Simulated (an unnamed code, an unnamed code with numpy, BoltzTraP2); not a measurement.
# Strain and the band edges of LaCuTe2 (invented, CuAu-ordered zincblende type)

Wanted: volume and shear deformation potentials of LaCuTe2 (invented, CuAu-ordered zincblende type), with elastic constants from the same runs. The cell was relaxed beforehand at this level; its volume lies 24.9 % under that of the starting entry.

Program: the unnamed code. Level of theory: DFT PBEsol, scalar-relativistic, plane waves, PAW. Results are calculated unless marked as measured.

This is a report of a sequence of runs, with most program output left out.

## (1) The starting structure

It takes space group P-4m2 (No. 115, tetragonal). Conventional cell: a = 4.602 Å, b = 4.602 Å, c = 6.540 Å, α = 90.00°, β = 90.00°, γ = 90.00°. Nearest to Cu lie 4 Te at 2.62 Å. Nearest to La lie 4 Te at 3.06 Å. Te has 2 Cu at 2.62 Å and 2 La at 3.06 Å nearest. Farther neighbours and most contacts between anions are not listed.

## (2) Tighter thresholds

The runs that follow take small differences, which need a base closer to rest than an ordinary relaxation gives.

input.yaml

```yaml
crystal:
  lattice:
    - [4.6023862431, 0.0, 0.0]
    - [0.0, 4.6023862431, 0.0]
    - [0.0, 0.0, 6.5402102337]
  atoms:
    - { symbol: Cu, position: [0.0, 0.0, 0.0] }
    - { symbol: La, position: [0.5, 0.5, 0.5] }
    - { symbol: Te, position: [0.0, 0.5, 0.1914988602] }
    - { symbol: Te, position: [0.5, 0.0, 0.8085011398] }
kpoints:
  mp_grid: { grid: [8, 8, 6] }
hamiltonian:
  xc: pbesol
scf:
  occupations: { method: fixed }
output:
  forces: true
  stress: true
  eigenvalues: true
relax:
  adjacent_minimum: "off"
  f_tol: 0.001
  max_steps: 60
  cell: { stress_tol: 0.01 }
```

On the command line:

```
$ dft run input.yaml --threads 2 --pin off --max-ram 5120MiB --backend cpu --events-out ev --progress --plain --runs-dir out
```

It took 17 s on 2 threads of Intel Xeon 6975P-C (Granite Rapids), shared host; peak memory 0.63 GiB.

Little changed from the start: no atom moved by 0.005 Å and no cell edge by 0.1 %.

Numbers from this step:

| Quantity | Value |
| --- | --- |
| free energy | -26555.5532 eV |
| pressure | -7.14e-4 GPa |
| energy per atom | -6638.8883 eV |
| volume per atom | 34.63 Å³ |
| VBM k | 0, 0, -0.5 |
| CBM k | 0, 0, 0 |
| gap on the ground-state mesh | 0.4188 eV |
| direct gap on the ground-state mesh | 0.9760 eV |

## (3) Effective masses

Central differences along 13 directions give the curvature at each extremum. Two step lengths are used, which the caption names.

input.yaml, the sections that differ from step 2:

```yaml
scf:
  occupations: { method: gaussian, width: 0.01 }
  n_extra_bands: 10
output:
  eigenvalues: true
  eigenstates:
    kpoints:
      - [0.0, 0.0, 0.0]
      - [0.00585994, 0.0, 0.0]
      - [0.0, 0.00585994, 0.0]
      - [0.0, 0.0, 0.008327254]
      - [0.004143603, 0.004143603, 0.0]
      - [0.004143603, -0.004143603, 0.0]
      - [0.004143603, 0.0, 0.005888258]
      - [0.004143603, 0.0, -0.005888258]
      [... 257 more points cut here ...]
checkpoint:
  read: start.run
  write: ck
  compress: false
  write_wavefunctions: false
  write_every: 100000
# crystal, kpoints, hamiltonian: as in step 2
# relax: removed
```

Elapsed: 27 s, on 2 threads; peak memory 0.99 GiB; 54 s of CPU time.

This step gave:

| Property | Result |
| --- | --- |
| gap | 0.4188 eV |
| least direct gap at the extrema | 0.976 eV |

Principal masses from central differences at 0.008 and 0.03 1/Å; none where several bands meet, where no mass tensor could be fitted or where the gap at the point is too small for a parabola. Band extrema:

```tsv
band	point	k1	k2	k3	valleys in the zone	degeneracy	E - E_VBM (eV)	direct gap there (eV)	m1 (m_e)	m2 (m_e)	m3 (m_e)	DOS mass of one valley (m_e)	conductivity mass (m_e)	non-parabolicity (1/eV)
conduction	Γ	0	0	0	1	1	0.4188	0.976	0.213	0.213	0.333	0.247	0.242	-
conduction	M	-0.5	-0.5	0	1	1	0.6845	1.494	0.23	0.77	0.77	0.515	0.432	-
conduction	(0,0.29,-0.5)	0	0.2851	-0.5	4	1	1.204	1.525	0.446	0.533	0.681	0.545	0.537	-
valence	Z	0	0	-0.5	1	2	0	1.454	-	-	-	-	-	-
valence	X	0	-0.5	0	2	1	-0.3748	1.741	-	-	-	-	-	-
```

The refined gap is 0.419 eV, within a few meV of the value on the ground-state mesh. Spin–orbit coupling is left out, and with these heavy atoms it can move the edges and change the masses.

## (4) Strained cell: uniform, +0.5 %

Uniform scaling of the cell gives the volume potentials and the stiffness against it.

The cell differs from the one that the last finished run ended in (a 4.602 → 4.625 Å, b 4.602 → 4.625 Å, c 6.540 → 6.573 Å).

input.yaml

```yaml
crystal:
  lattice:
    - [4.6253981743, 0.0, 0.0]
    - [0.0, 4.6253981743, 0.0]
    - [0.0, 0.0, 6.5729112849]
  atoms:
    - { symbol: Cu, position: [0.0, 0.0, 0.0] }
    - { symbol: La, position: [0.5, 0.5, 0.5] }
    - { symbol: Te, position: [0.0, 0.5, 0.1914988602] }
    - { symbol: Te, position: [0.5, 0.0, 0.8085011398] }
kpoints:
  mp_grid: { grid: [6, 6, 4] }
hamiltonian:
  xc: pbesol
scf:
  occupations: { method: gaussian, width: 0.01 }
  n_extra_bands: 8
output:
  forces: true
  stress: true
  eigenvalues: true
  eigenstates: { kpoints: [[0.0, 0.0, 0.0], [0.5, 0.5, 0.0], [0.0, 0.0, 0.5]] }
  write_potential: true
  volumetric_format: npy
relax:
  adjacent_minimum: "off"
  f_tol: 0.002
  max_steps: 30
```

Wall time 17 s (2 threads); peak memory 0.55 GiB.

Step by step:

```tsv
step	energy less that of the first step (eV)	largest force component (eV/Å)
1	0.0000	0.0456
2	0.0000	0.0471
3	-0.0003	0.0001
4	-0.0003	0.0001
```

Relaxation step 2 was tried and not accepted.

Forces are held to the 8 operations that the run works with; a distortion that breaks them can't arise in this run.

The relaxed structure:

```xyz
4
Lattice="4.6254 0.0000 0.0000 0.0000 4.6254 0.0000 0.0000 0.0000 6.5729" Properties=species:S:1:pos:R:3 pbc="T T T"
Cu    0.0000    0.0000    0.0000
La    2.3127    2.3127    3.2865
Te    0.0000    2.3127    1.2645
Te    2.3127    0.0000    5.3084
```

From the run's Fermi level; bands 1 to 31 are filled. Levels at the listed points:

```tsv
k1	k2	k3	band 29 (eV)	band 30 (eV)	band 31 (eV)	band 32 (eV)	band 33 (eV)	band 34 (eV)
0	0	0	-0.912	-0.7523	-0.7523	0.2164	0.9703	1.552
0.5	0.5	0	-1.651	-1.324	-1.04	0.4904	1.384	1.384
0	0	0.5	-1.139	-0.2165	-0.2165	1.223	1.364	1.397
```

The pressure is -0.61 GPa.

## (5) Strained cell: uniform, -0.5 %

The opposite sign, so that central differences cancel the even orders.

The cell differs from the one that the last finished run ended in (a 4.625 → 4.579 Å, b 4.625 → 4.579 Å, c 6.573 → 6.508 Å).

Edit input.yaml of step 4 so:

```diff
@@ -2,5 +2,5 @@
   lattice:
-    - [4.6253981743, 0.0, 0.0]
-    - [0.0, 4.6253981743, 0.0]
-    - [0.0, 0.0, 6.5729112849]
+    - [4.5793743119, 0.0, 0.0]
+    - [0.0, 4.5793743119, 0.0]
+    - [0.0, 0.0, 6.5075091825]
   atoms:
```

Elapsed: 16 s, on 2 threads; peak memory 0.55 GiB.

The steps of the relaxation:

```tsv
step	energy less that of the first step (eV)	largest force component (eV/Å)
1	0.0000	0.0428
2	0.0001	0.0480
3	-0.0002	0.0002
4	-0.0002	0.0002
```

Relaxation step 2 was tried and not accepted.

Forces are held to the 8 operations that the run works with; a distortion that breaks them can't arise in this run.

Final coordinates:

```xyz
4
Lattice="4.5794 0.0000 0.0000 0.0000 4.5794 0.0000 0.0000 0.0000 6.5075" Properties=species:S:1:pos:R:3 pbc="T T T"
Cu    0.0000    0.0000    0.0000
La    2.2897    2.2897    3.2538
Te    0.0000    2.2897    1.2412
Te    2.2897    0.0000    5.2663
```

From the run's Fermi level; bands 1 to 31 are filled. Levels at the listed points:

```tsv
k1	k2	k3	band 29 (eV)	band 30 (eV)	band 31 (eV)	band 32 (eV)	band 33 (eV)	band 34 (eV)
0	0	0	-0.9307	-0.7805	-0.7805	0.2011	0.9291	1.598
0.5	0.5	0	-1.733	-1.39	-0.9967	0.4574	1.436	1.436
0	0	0.5	-1.173	-0.2013	-0.2013	1.265	1.348	1.443
```

The pressure is 0.67 GPa.

## (6) Strained cell: along x, +0.5 %

A stretch along x gives the potentials and stresses for that axis.

The cell differs from the one that the last finished run ended in (a 4.579 → 4.625 Å, b 4.579 → 4.602 Å, c 6.508 → 6.540 Å).

Edit input.yaml of step 5 so:

```diff
@@ -2,5 +2,5 @@
   lattice:
-    - [4.5793743119, 0.0, 0.0]
-    - [0.0, 4.5793743119, 0.0]
-    - [0.0, 0.0, 6.5075091825]
+    - [4.6253981743, 0.0, 0.0]
+    - [0.0, 4.6023862431, 0.0]
+    - [0.0, 0.0, 6.5402102337]
   atoms:
```

Elapsed: 24 s, on 2 threads; peak memory 0.61 GiB.

Hardly anything moved in the relaxation; the energy changed by under 0.2 meV an atom.

From the run's Fermi level; bands 1 to 31 are filled. Levels at the listed points:

```tsv
k1	k2	k3	band 29 (eV)	band 30 (eV)	band 31 (eV)	band 32 (eV)	band 33 (eV)	band 34 (eV)
0	0	0	-0.9189	-0.7797	-0.7577	0.2098	0.9496	1.565
0.5	0.5	0	-1.682	-1.344	-1.028	0.4847	1.396	1.398
0	0	0.5	-1.153	-0.2278	-0.2098	1.236	1.355	1.41
```

## (7) Strained cell: along x, -0.5 %

The same strain reversed: the difference of the two runs gives the linear term.

The cell differs from the one that the last finished run ended in (a 4.625 → 4.579 Å).

Edit input.yaml of step 6 so:

```diff
@@ -2,3 +2,3 @@
   lattice:
-    - [4.6253981743, 0.0, 0.0]
+    - [4.5793743119, 0.0, 0.0]
     - [0.0, 4.6023862431, 0.0]
```

Run time: 23 s. Hardware: 2 threads; peak memory 0.61 GiB.

Hardly anything moved in the relaxation; the energy changed by under 0.2 meV an atom.

From the run's Fermi level; bands 1 to 31 are filled. Levels at the listed points:

```tsv
k1	k2	k3	band 29 (eV)	band 30 (eV)	band 31 (eV)	band 32 (eV)	band 33 (eV)	band 34 (eV)
0	0	0	-0.933	-0.7845	-0.7613	0.1988	0.9412	1.577
0.5	0.5	0	-1.71	-1.378	-1.02	0.4542	1.412	1.415
0	0	0.5	-1.169	-0.2182	-0.1988	1.243	1.346	1.422
```

## (8) Strained cell: along z, +0.5 %

A stretch along z gives the potentials and stresses for that axis.

The cell differs from the one that the last finished run ended in (a 4.579 → 4.602 Å, c 6.540 → 6.573 Å).

Edit input.yaml of step 7 so:

```diff
@@ -2,5 +2,5 @@
   lattice:
-    - [4.5793743119, 0.0, 0.0]
+    - [4.6023862431, 0.0, 0.0]
     - [0.0, 4.6023862431, 0.0]
-    - [0.0, 0.0, 6.5402102337]
+    - [0.0, 0.0, 6.5729112849]
   atoms:
```

Elapsed: 14 s, on 2 threads; peak memory 0.55 GiB.

From the run's Fermi level; bands 1 to 31 are filled. Levels at the listed points:

```tsv
k1	k2	k3	band 29 (eV)	band 30 (eV)	band 31 (eV)	band 32 (eV)	band 33 (eV)	band 34 (eV)
0	0	0	-0.9254	-0.7561	-0.7561	0.2059	0.9626	1.564
0.5	0.5	0	-1.677	-1.357	-1.032	0.4607	1.401	1.401
0	0	0.5	-1.155	-0.2061	-0.2061	1.231	1.356	1.409
```

## (9) Strained cell: along z, -0.5 %

The cell differs from the one that the last finished run ended in (c 6.573 → 6.508 Å).

Edit input.yaml of step 8 so:

```diff
@@ -4,3 +4,3 @@
     - [0.0, 4.6023862431, 0.0]
-    - [0.0, 0.0, 6.5729112849]
+    - [0.0, 0.0, 6.5075091825]
   atoms:
```

Wall time 16 s (2 threads); peak memory 0.55 GiB; 32 s of CPU time.

From the run's Fermi level; bands 1 to 31 are filled. Levels at the listed points:

```tsv
k1	k2	k3	band 29 (eV)	band 30 (eV)	band 31 (eV)	band 32 (eV)	band 33 (eV)	band 34 (eV)
0	0	0	-0.9166	-0.7764	-0.7764	0.2119	0.9372	1.587
0.5	0.5	0	-1.706	-1.356	-1.005	0.488	1.419	1.419
0	0	0.5	-1.158	-0.2121	-0.2121	1.258	1.357	1.431
```

## (10) Deformation potentials

Levels of different cells share no zero. Differences between bands need none; single edges are taken against the potential at the nuclei and a deep semicore band.

This step: DFT PBEsol, scalar-relativistic, plane waves, PAW (unnamed code with numpy post-processing).

This step gave:

```
modulus for uniform scaling (Voigt)     : 42.6 GPa
conduction volume potential             : -3.532 eV, from the deepest semicore band
valence volume potential                : -4.546 eV, from the deepest semicore band
longitudinal constants                  : 56, 56, 57.6 GPa, along x, y and z of the run's Cartesian frame, ions relaxed
effective acoustic potentials           : 3.89, 4.55 eV, electrons and holes, as the scattering model takes them: the volume part, with a shear part where a uniaxial potential or b and d were obtained; below cubic symmetry the r.m.s. over the strain directions that were run, each counted once
bulk modulus                            : 41.4 GPa
volume deformation potential of the gap : 1.014 eV, dE_gap/dlnV
pressure coefficient of the gap         : -44.4 meV/GPa
```

Central differences at +-0.005; hydro per unit volume strain; mean over a degenerate set; potential at the nuclei: smooth potential under a Gaussian of 0.2 Å, mean over atoms; neither reference gives absolute potentials. Deformation, by row:

```tsv
strain	band	point	kx (Å⁻¹)	ky (Å⁻¹)	kz (Å⁻¹)	dE/d(strain), from the electrostatic potential at the nuclei (eV)	the same from the deepest semicore band (eV)	lowest branch less the mean (eV)	highest branch less the mean (eV)
hydro	conduction	Γ	0	0	0	-0.72	-3.532	-	-
hydro	conduction	M	-0.683	-0.683	0	-0.126	-2.938	-	-
hydro	valence	Z	0	0	-0.48	-1.734	-4.546	0	0
xx	conduction	Γ	0	0	0	-0.329	-2.993	-	-
xx	conduction	M	-0.683	-0.683	0	1.622	-1.041	-	-
xx	valence	Z	0	0	-0.48	-2.452	-5.115	-1.87	1.87
zz	conduction	Γ	0	0	0	-1.501	-4.621	-	-
zz	conduction	M	-0.683	-0.683	0	-3.636	-6.755	-	-
zz	valence	Z	0	0	-0.48	-0.309	-3.428	0	0
```

One per cent more volume, by uniform scaling, moves the gap of 0.42 eV by +10 meV.

## (11) Results

```
modulus for uniform scaling (Voigt)     : 42.6 GPa
conduction volume potential             : -3.532 eV, from the deepest semicore band
valence volume potential                : -4.546 eV, from the deepest semicore band
longitudinal constants                  : 56, 56, 57.6 GPa, along x, y and z of the run's Cartesian frame, ions relaxed
effective acoustic potentials           : 3.89, 4.55 eV, electrons and holes, as the scattering model takes them: the volume part, with a shear part where a uniaxial potential or b and d were obtained; below cubic symmetry the r.m.s. over the strain directions that were run, each counted once
bulk modulus                            : 41.4 GPa
volume deformation potential of the gap : 1.014 eV, dE_gap/dlnV
pressure coefficient of the gap         : -44.4 meV/GPa
```

The gap changes by 1.01 eV per unit of uniform volume strain, and by -44 meV per GPa of hydrostatic pressure. Uniform shrinking of the cell narrows the gap. Pressure strains the axes unevenly, so the pressure coefficient follows from the strain along each axis and is not the volume potential over the bulk modulus. Differences between bands need no reference. Shifts of a single edge depend on the reference, and neither one used here is absolute. Spin–orbit coupling is left out, which can shift and split bands of the heavier elements. The structure was built on a prototype and is not known to exist; its stability against other structures was not tested. Below cubic symmetry pressure strains the axes unequally, so the pressure coefficient is built from the potentials along the axes and differs from −a/B.

[Launcher and loader lines and one remark on files are left out of these logs.]

[Logs are printed without paths, hosts, clocks, repeated set-up lines and the standing remarks that a program may print on its own settings, such as how far it seeks lower states.]

[Hosts, paths, dates, database ids (printed as entryN), source tags and the programs' standing remarks are cut or masked in the printed files.]
